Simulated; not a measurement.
# Na2Zr (built on the sites of a database entry of ZrAg2): phonons and vibrational spectra

Task: relax Na2Zr (built on the sites of a database entry of ZrAg2), then find its harmonic phonons.

Main program and level: unnamed code; DFT PBEsol, scalar-relativistic, plane waves, PAW.

Report form: the programs' logs are mostly left out.

The structure was built from a prototype and need not be the compound's stable phase.

## 1. Starting point

Symmetry: I4/mmm, No. 139, tetragonal system. Conventional cell: a = 3.774 Å, b = 3.774 Å, c = 9.595 Å, α = 90.00°, β = 90.00°, γ = 90.00°. Zr has 10 Na at 3.14 Å nearest. Nearest to Na lie 5 Na at 3.05 to 3.31 Å and 5 Zr at 3.14 Å. Farther neighbours are not listed.

As a file:

```cif
data_structure
_symmetry_space_group_name_H-M 'I4/mmm'
_symmetry_Int_Tables_number 139
_cell_length_a 3.7736
_cell_length_b 3.7736
_cell_length_c 9.5954
_cell_angle_alpha 90.000
_cell_angle_beta 90.000
_cell_angle_gamma 90.000
_cell_volume 136.64
loop_
_atom_site_label
_atom_site_type_symbol
_atom_site_symmetry_multiplicity
_atom_site_Wyckoff_symbol
_atom_site_fract_x
_atom_site_fract_y
_atom_site_fract_z
_atom_site_occupancy
Zr1 Zr 2 a 0.00000 0.00000 0.00000 1
Na1 Na 4 e 0.50000 0.50000 0.17249 1
```

## 2. Relaxation, k-mesh 14×14×14

Harmonic phonons are second derivatives at a point where the forces vanish, and they are wanted at zero stress, so atoms and cell are relaxed first.

Input file input.yaml:

```yaml
crystal:
  lattice:
    - [-1.88682, 1.88682, 4.7977]
    - [1.88682, -1.88682, 4.7977]
    - [1.88682, 1.88682, -4.7977]
  atoms:
    - { symbol: Zr, position: [0.0, 0.0, 0.0] }
    - { symbol: Na, position: [0.6724923, 0.6724923, 0.0] }
    - { symbol: Na, position: [0.3275077, 0.3275077, 0.0] }
kpoints:
  mp_grid: { grid: [14, 14, 14] }
hamiltonian:
  xc: pbesol
scf:
  occupations: { method: gaussian, width: 0.1 }
output:
  forces: true
  stress: true
  eigenvalues: true
  write_density: true
  write_potential: true
  elf: true
  volumetric_format: npy
relax:
  adjacent_minimum: "off"
  f_tol: 0.005
  max_steps: 80
  cell: { stress_tol: 0.05 }
```

Run with:

```bash
> dft run input.yaml --threads 8 --pin off --max-ram 14336MiB --backend cpu --events-out ev --progress --plain --runs-dir out
```

Run time: 77 s. Hardware: 8 threads of Arm Neoverse V2, shared host; peak memory 0.85 GiB.

The steps of the relaxation (22 of 33):

```tsv
step	energy less that of the first step (eV)	largest force component (eV/Å)	pressure (GPa)	volume (Å³)
1	0.0000	0.0171	4.80	68.32
3	-0.3041	0.0342	1.06	75.10
4	-0.3985	0.0169	0.37	76.32
6	-0.5746	0.0478	0.14	74.81
7	-0.6652	0.0939	0.33	73.28
9	-0.7211	0.1926	0.20	68.98
10	-0.7335	0.0209	1.27	68.76
12	-0.7405	0.0111	0.15	69.92
13	-0.7406	0.0020	-0.02	70.11
15	-1.0287	0.0189	2.71	70.49
16	-1.1396	0.0260	2.00	71.95
18	-1.3269	0.0265	1.71	72.88
19	-1.3951	0.0125	1.00	74.59
21	-1.4703	0.0004	0.08	76.61
22	-1.4748	0.0093	-0.05	76.73
24*	-1.5191	0.0016	0.79	76.59
25	-1.5426	0.0013	0.36	78.19
27	-1.5661	0.0581	-0.26	80.38
28	-1.5705	0.0114	0.11	80.30
30	-1.5718	0.0001	0.01	80.48
31*	-1.5726	0.0002	0.03	80.48
33*	-1.5726	0.0012	-0.01	80.63
```

Relaxation steps marked * repeat the geometry before them on a plane-wave basis chosen anew for their cell, so energy and pressure can jump there. Other such steps can lie between the rows shown. Relaxation step 11 was tried and not accepted.

The run keeps the 16 symmetry operations that it works with, so distortions that break them were not tested.

```tsv
cell as run	before	after	change
a (Å)	5.490	9.423	+71.6 %
b (Å)	5.490	9.423	+71.6 %
c (Å)	5.490	9.423	+71.6 %
α (°)	139.80	161.91	+15.8 %
β (°)	139.80	161.91	+15.8 %
γ (°)	58.16	25.69	-55.8 %
volume (Å³/atom)	22.77	26.88	+18.0 %
```

The atoms that moved most (Å, as changes of fractional coordinates times the final cell):

```tsv
atom	dx	dy	dz	length
Na2	0.000	0.000	-0.258	0.258
Na3	0.000	0.000	0.258	0.258
```

Final coordinates:

```
Zr Na
1.0
    -1.48120    1.48120    9.18735
     1.48120   -1.48120    9.18735
     1.48120    1.48120   -9.18735
Zr Na
1 2
Direct
  0.00000 0.00000 0.00000
  0.65847 0.65847 0.00000
  0.34153 0.34153 0.00000
```

This step gave:

```
pressure          : -0.006804 GPa
volume per atom   : 26.88 Å³
gap on the k-mesh : 0 eV
```

Valence density in the ab plane of the cell as run, not the conventional one, at fractional z = 1.000, with atoms of Zr and Na within 0.2 Å of it. It is the smooth field of the valence electrons, not physical close to the nuclei.

Values in e/Å³, 13 rows by 16 columns, each cell a mean:
```
 3  4  1  0  0  0  0  0  0  0  0  0  0  0  0  2
 1  3  3  1  0  0  0  0  0  0  0  0  0  0  0  0
 0  0  1  1  0  0  0  0  2  2  0  0  0  0  0  0
 0  0  0  0  0  0  0  0  1  9  7  0  0  0  0  0
 0  0  0  0  0  0  0  0  0  1 13 10  1  0  0  0
 0  0  0  0  0  0  0  0  0  0  1  6  5  0  0  0
 0  0  0  2  1  0  0  0  0  0  0  0  1  1  0  0
 0  0  0  2 10  5  0  0  0  0  0  0  0  0  0  0
 0  0  0  0  3 14  7  0  0  0  0  0  0  0  0  0
 0  0  0  0  0  1  8  4  0  0  0  0  0  0  0  0
 0  0  0  0  0  0  0  1  1  0  0  0  1  2  1  0
 1  0  0  0  0  0  0  0  0  0  0  0  0  2  4  2
 3  1  0  0  0  0  0  0  0  0  0  0  0  0  2  4
```
Columns run along a (9.4 Å), rows up along b (9.4 Å). Atoms in or near the plane, at fractional coordinates: Zr at (0.00, 0.00), Na at (0.66, 0.66), Na at (0.34, 0.34).

ELF in the ab plane of the cell as run, not the conventional one, at fractional z = 1.000, with atoms of Zr and Na within 0.2 Å of it. It is the smooth field of the valence electrons, not physical close to the nuclei.

Values, 13 rows by 16 columns, each cell a mean:
```
0.46 0.65 0.43 0.19 0.34 0.11 0.04 0.11 0.35 0.47 0.34 0.30 0.42 0.35 0.17 0.55
0.41 0.71 0.76 0.35 0.21 0.26 0.05 0.16 0.13 0.19 0.47 0.50 0.46 0.47 0.39 0.18
0.24 0.22 0.50 0.51 0.19 0.28 0.24 0.18 0.56 0.38 0.13 0.39 0.54 0.48 0.45 0.42
0.29 0.30 0.21 0.19 0.17 0.19 0.41 0.26 0.30 0.50 0.45 0.19 0.30 0.53 0.45 0.31
0.08 0.08 0.22 0.33 0.27 0.25 0.36 0.53 0.32 0.28 0.38 0.44 0.23 0.24 0.51 0.31
0.17 0.04 0.13 0.13 0.34 0.48 0.46 0.51 0.59 0.40 0.22 0.47 0.57 0.20 0.23 0.48
0.45 0.11 0.26 0.53 0.28 0.25 0.55 0.57 0.54 0.56 0.47 0.18 0.32 0.40 0.07 0.26
0.35 0.44 0.12 0.41 0.50 0.40 0.21 0.51 0.55 0.44 0.41 0.43 0.26 0.09 0.05 0.06
0.19 0.46 0.46 0.14 0.38 0.36 0.43 0.19 0.44 0.43 0.24 0.20 0.26 0.30 0.20 0.11
0.35 0.40 0.51 0.50 0.18 0.29 0.50 0.53 0.15 0.37 0.28 0.17 0.25 0.21 0.22 0.34
0.31 0.45 0.47 0.50 0.53 0.28 0.16 0.43 0.38 0.09 0.32 0.19 0.38 0.67 0.47 0.19
0.28 0.23 0.44 0.45 0.44 0.50 0.40 0.13 0.10 0.05 0.12 0.31 0.18 0.60 0.73 0.65
0.56 0.39 0.19 0.41 0.32 0.22 0.33 0.46 0.30 0.10 0.07 0.26 0.32 0.18 0.63 0.41
```
Columns run along a (9.4 Å), rows up along b (9.4 Å). Atoms in or near the plane, at fractional coordinates: Zr at (0.00, 0.00), Na at (0.66, 0.66), Na at (0.34, 0.34).

Electrostatic potential energy in the ab plane of the cell as run, not the conventional one, at fractional z = 1.000, with atoms of Zr and Na within 0.2 Å of it. With pseudopotentials it is smooth inside the atoms' cores, unlike the true potential.

Ten even steps from '_' (-66 eV) to '@' (9 eV), each cell a mean:
```
____::**%%@@@@@@@@@@@@@@@@@@@@@@@@@@@@@@@@@@@@%%**::
::____::##%%@@@@@@@@@@@@@@@@@@@@@@@@@@@@@@@@@@@@%%**
##--....==##@@@@@@@@@@@@%%@@@@@@@@@@@@@@@@@@@@@@@@@@
@@##++----**%%@@@@@@@@@@%%%%%%@@@@@@@@@@@@@@@@@@@@@@
@@@@%%##++**##%%@@@@@@@@%%****%%@@@@@@@@@@@@@@@@@@@@
@@@@@@@@%%####%%@@@@@@@@@@##----**@@@@@@@@@@@@@@@@@@
@@@@@@@@@@%%%%%%@@@@@@@@@@%%++__..++%%@@@@@@@@@@@@@@
@@@@@@@@@@@@@@@@@@@@@@@@@@@@%%==____++%%@@@@@@@@@@@@
@@@@@@@@@@@@@@@@@@@@@@@@@@@@@@%%==____++%%@@@@@@@@@@
@@@@@@@@@@@@@@@@@@@@@@@@@@@@@@@@%%++....**%%@@@@@@@@
@@@@@@%%%%@@@@@@@@@@@@@@@@@@@@@@@@@@**--==##@@@@@@@@
@@@@@@%%%%##%%@@@@@@@@@@@@@@@@@@@@@@@@%%**##%%@@@@@@
@@@@@@@@%%++++##@@@@@@@@@@@@@@@@@@@@@@@@%%%%%%@@@@@@
@@@@@@@@@@##::..++%%@@@@@@@@@@@@@@@@@@@@@@@@@@@@@@@@
@@@@@@@@@@%%**____==%%@@@@@@@@@@@@@@@@@@@@@@@@@@@@@@
@@@@@@@@@@@@%%++____==%%@@@@@@@@@@@@@@@@@@@@@@@@@@@@
@@@@@@@@@@@@@@%%++____==%%@@@@@@@@@@@@%%@@@@@@@@@@@@
@@@@@@@@@@@@@@@@%%**::..**@@@@@@@@@@%%%%%%%%@@@@@@@@
@@@@@@@@@@@@@@@@@@@@##++++##@@@@@@@@@@%%##**##%%@@@@
@@@@@@@@@@@@@@@@@@@@@@%%####%%@@@@@@@@%%##====**%%@@
@@@@@@@@@@@@@@@@@@@@@@@@@@%%%%@@@@@@@@@@%%++::::==##
##%%@@@@@@@@@@@@@@@@@@@@@@@@@@@@@@@@@@@@@@##--____::
::**%%@@@@@@@@@@@@@@@@@@@@@@@@@@@@@@@@@@@@%%**::____
__..**%%@@@@@@@@@@@@@@@@@@@@@@@@@@@@@@@@@@@@%%**..__
```
Columns run along a (9.4 Å; values clipped at the 3rd and 97th percentile), rows up along b (9.4 Å). Atoms in or near the plane, at fractional coordinates: Zr at (0.00, 0.00), Na at (0.66, 0.66), Na at (0.34, 0.34).

In this step the volume went from 22.77 to 26.88 Å³/atom.

## 3. Bringing the structure to rest, k-mesh 16×16×16

The relaxation is repeated from its end, on the mesh and smearing that suit the cell and gap now reached.

input.yaml, the sections that differ from step 2:

```yaml
crystal:
  lattice:
    - [-1.4812035016, 1.4812035016, 9.1873495671]
    - [1.4812035016, -1.4812035016, 9.1873495671]
    - [1.4812035016, 1.4812035016, -9.1873495671]
  atoms:
    - { symbol: Zr, position: [0.0, 0.0, 0.0] }
    - { symbol: Na, position: [0.6584702364, 0.6584702364, 0.0] }
    - { symbol: Na, position: [0.3415297636, 0.3415297636, 0.0] }
kpoints:
  mp_grid: { grid: [16, 16, 16] }
# hamiltonian, scf, output, relax: as in step 2
```

Run time: 11 s. Hardware: 8 threads; peak memory 0.79 GiB; 82 s of CPU time.

Little changed from the start: no atom moved by 0.005 Å and no cell edge by 0.1 %.

This step gave:

```yaml
pressure: 0.008542 GPa
```

In this step the volume went from 26.88 to 26.88 Å³/atom.

## 4. Tight relaxation

Phonons need a cell at rest on their own settings, so the relaxation is repeated with tight tolerances on forces and stress on the k mesh and occupations of the first response run.

Input file input.yaml:

```yaml
crystal:
  lattice:
    - [-1.4818741085, 1.4818741085, 9.1820439364]
    - [1.4818741085, -1.4818741085, 9.1820439364]
    - [1.4818741085, 1.4818741085, -9.1820439364]
  atoms:
    - { symbol: Zr, position: [0.0, 0.0, 0.0] }
    - { symbol: Na, position: [0.6582713258, 0.6582713258, 0.0] }
    - { symbol: Na, position: [0.3417286742, 0.3417286742, 0.0] }
kpoints:
  mp_grid: { grid: [16, 16, 16] }
hamiltonian:
  xc: pbesol
scf:
  occupations: { method: methfessel_paxton, width: 0.15 }
output:
  forces: true
  stress: true
  eigenvalues: true
relax:
  adjacent_minimum: "off"
  f_tol: 0.001
  max_steps: 60
  cell: { stress_tol: 0.01 }
```

The job ended after 12 s (8 threads; peak memory 0.77 GiB; 86 s of CPU time).

Little changed from the start: no atom moved by 0.005 Å and no cell edge by 0.1 %.

This step gave:

```
pressure        : -0.001665 GPa
volume per atom : 26.87 Å³
```

The largest force component left is 0.068 meV/Å and the pressure is -0.002 GPa, within the tolerances set. The cell now holds 26.87 Å³/atom.

## 5. Linear response at the zone centre

The zone centre is the only wavevector solved here; it holds the modes that light can see, as far as symmetry allows. No field response is asked, since the mesh shows no gap.

input.yaml, the sections that differ from step 4:

```yaml
crystal:
  lattice:
    - [-1.4817379633, 1.4817379633, 9.1796179555]
    - [1.4817379633, -1.4817379633, 9.1796179555]
    - [1.4817379633, 1.4817379633, -9.1796179555]
  atoms:
    - { symbol: Zr, position: [0.0, 0.0, 0.0] }
    - { symbol: Na, position: [0.6584049466, 0.6584049466, 0.0] }
    - { symbol: Na, position: [0.3415950534, 0.3415950534, 0.0] }
output:
  eigenvalues: true
phonons:
  method: dfpt
# kpoints, hamiltonian, scf: as in step 4
# relax: removed
```

Elapsed: 2.9 min, on 8 threads; peak memory 3.2 GiB.

Numbers from this step:

```
sum-rule residual before enforcement                    : 1.19e-5 eV/Å²
point group                                             : 4/mmm
highest optical mode at the zone centre (no LO-TO term) : 144.7 cm⁻¹
lowest optical zone-centre mode                         : 65.69 cm⁻¹
```

Patterns of degenerate modes are one choice out of their space. The modes at Γ (shares of kinetic energy by element, %):

```tsv
mode	frequency (cm⁻¹)	symmetry	Zr %	Na %
1	0.0	acoustic	66	34
2	0.0	acoustic	66	34
3	0.0	acoustic	66	34
4	65.7	Eg	0	100
5	65.7	Eg	0	100
6	71.5	Eu	34	66
7	71.5	Eu	34	66
8	137.7	A1g	0	100
9	144.7	A2u	34	66
```

Displacements in mode 4 (65.7 cm⁻¹), the largest set to 1:
```
Zr1  0.00  0.00  0.00
Na2  1.00 -0.20  0.00
Na3 -1.00  0.20  0.00
```

Displacements in mode 9 (144.7 cm⁻¹), the largest set to 1:
```
Zr1  0.00  0.00  0.50
Na2  0.00  0.00 -1.00
Na3  0.00  0.00 -1.00
```

Before it was imposed, the acoustic sum rule was missed by 1.2e-5 eV/Å². Small misses are needed for a sound result but don't prove that mesh and cutoff are converged. The lowest optical mode is real, 65.7 cm⁻¹.

## 6. Another isotope

An isotope changes the mass and not the force constants, so no new electronic calculation is needed; the shifts show which modes move this element.

The same force constants with the mass of Zr changed from 91.222 to 95.908 u (phonopy, no LO-TO term). Both lists are sorted by frequency; levels can cross, so a row need not hold one and the same mode. Modes under 3 cm⁻¹ are left out. Isotope shifts, by row:

```tsv
q	rank	natural mass (cm⁻¹)	changed mass (cm⁻¹)
0 0 0	4	65.69	65.69
0 0 0	5	65.69	65.69
0 0 0	6	71.51	70.92
0 0 0	7	71.51	70.92
0 0 0	8	137.7	137.7
0 0 0	9	144.7	143.5
```

A mode of this element alone would shift by -2.47 %. The highest zone-centre frequency without the field goes from 144.7 to 143.5 cm⁻¹ (-0.8 %). The product of the frequency ratios over all optical modes at Γ is 0.975; the product rule, (m/m′)^(3k/2) (M′/M)^(3/2) with k = 1 such atoms and M the mass of the cell, gives 0.976.

## 7. Results

| Property | Result |
| --- | --- |
| space group after relaxation (within 0.01 Å) | I4/mmm |
| volume per atom | 26.9 Å³ |
| electronic character | no gap on this mesh |
| highest optical mode at the zone centre (no LO-TO term) | 145 cm⁻¹ |
| lowest optical zone-centre mode | 65.7 cm⁻¹ |
| imaginary modes at Γ (the only wavevector solved) | none |

The structure is stable against zone-centre distortions, since no mode there is imaginary; other wavevectors were not solved, so zone-boundary instabilities are untested. The optical modes at Γ span 66 to 145 cm⁻¹. No dispersion was computed. The highest mode in this list at Γ, 144.7 cm⁻¹, has its largest share on Na (66 % of the kinetic energy). With no gap, or one that is small against the smearing, the frequencies hang on the k mesh and the smearing, most of all near Kohn anomalies. The starting cell was built on a prototype and not taken from a measurement, so the phase need not exist. These are harmonic frequencies at zero temperature: anharmonic shifts, linewidths and thermal expansion are left out.

[Logs are printed without paths, hosts, clocks, repeated set-up lines and the standing remarks that a program may print on its own settings, such as how far it seeks lower states.]

[Hosts, paths, dates, database ids (printed as entryN), source tags and the programs' standing remarks are cut or masked in the printed files.]
